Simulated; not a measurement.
Consider W wire along [100], 24 atoms a period.

The cell holds 24 atoms: 24 W. Its edges and angles: a = 16.310 Å, b = 16.310 Å, c = 3.102 Å, α = 90.0°, β = 90.0°, γ = 90.0°. Vacuum lies along a and b. The structure's axis is c.

```xyz
24
Lattice="16.3100 0.0000 0.0000 0.0000 16.3100 0.0000 0.0000 0.0000 3.1023" Properties=species:S:1:pos:R:3
W     3.5316    4.8902    0.0000
W     3.4864    8.1550    0.0000
W     3.5316   11.4198    0.0000
W     6.5809    4.9378    0.0000
W     6.5815    8.1550    0.0000
W     6.5809   11.3722    0.0000
W     9.7291    4.9378    0.0000
W     9.7285    8.1550    0.0000
W     9.7291   11.3722    0.0000
W    12.7784    4.8902    0.0000
W    12.8236    8.1550    0.0000
W    12.7784   11.4198    0.0000
W     4.8902    3.5316    1.5511
W     4.9378    6.5809    1.5511
W     4.9378    9.7291    1.5511
W     4.8902   12.7784    1.5511
W     8.1550    3.4864    1.5511
W     8.1550    6.5815    1.5511
W     8.1550    9.7285    1.5511
W     8.1550   12.8236    1.5511
W    11.4198    3.5316    1.5511
W    11.3722    6.5809    1.5511
W    11.3722    9.7291    1.5511
W    11.4198   12.7784    1.5511
```

Computed with an electronic-structure code: DFT PBE, plane waves, PAW; bands of a perfect wire; PAW set soft_1. Settings: cutoff 420 eV, 1×1×26 k-mesh, Fermi-Dirac occupations, smearing width 0.05 eV, PAW set soft 1. Spin-orbit coupling is left out.

**Question.** What does the calculation give for the electronic bands?

An even count of 336 valence electrons could fill 168 bands, but bands overlap in energy here, so the system is a metal. Of the bands kept, 11 cross the Fermi level on this path.

The electronic bands at the labelled points (eV, zero at the Fermi level; # counts the bands kept):

| point | #44 | #45 | #46 | #47 | #48 | #49 | #50 | #51 |
| --- | --- | --- | --- | --- | --- | --- | --- | --- |
| Γ | -0.27 | -0.21 | -0.18 | -0.15 | -0.15 | -0.09 | -0.01 | -0.01 |
| halfway | -0.34 | -0.28 | -0.28 | -0.03 | 0.43 | 0.43 | 0.52 | 0.53 |
| Z | 0.09 | 0.57 | 0.57 | 0.64 | 0.64 | 0.89 | 0.89 | 0.93 |

The run (SCF, bands and DOS, PBE, W, 24 atoms, k-mesh 1×1×26, cutoff 420 eV) took 3 min on 4 threads of Intel Xeon Platinum 8488C (Sapphire Rapids), shared host.

[Logs are printed without paths, hosts, clocks, repeated set-up lines and the standing remarks that a program may print on its own settings, such as how far it seeks lower states.]

[Hosts, paths, dates, database ids (printed as entryN), source tags and the programs' standing remarks are cut or masked in the printed files.]
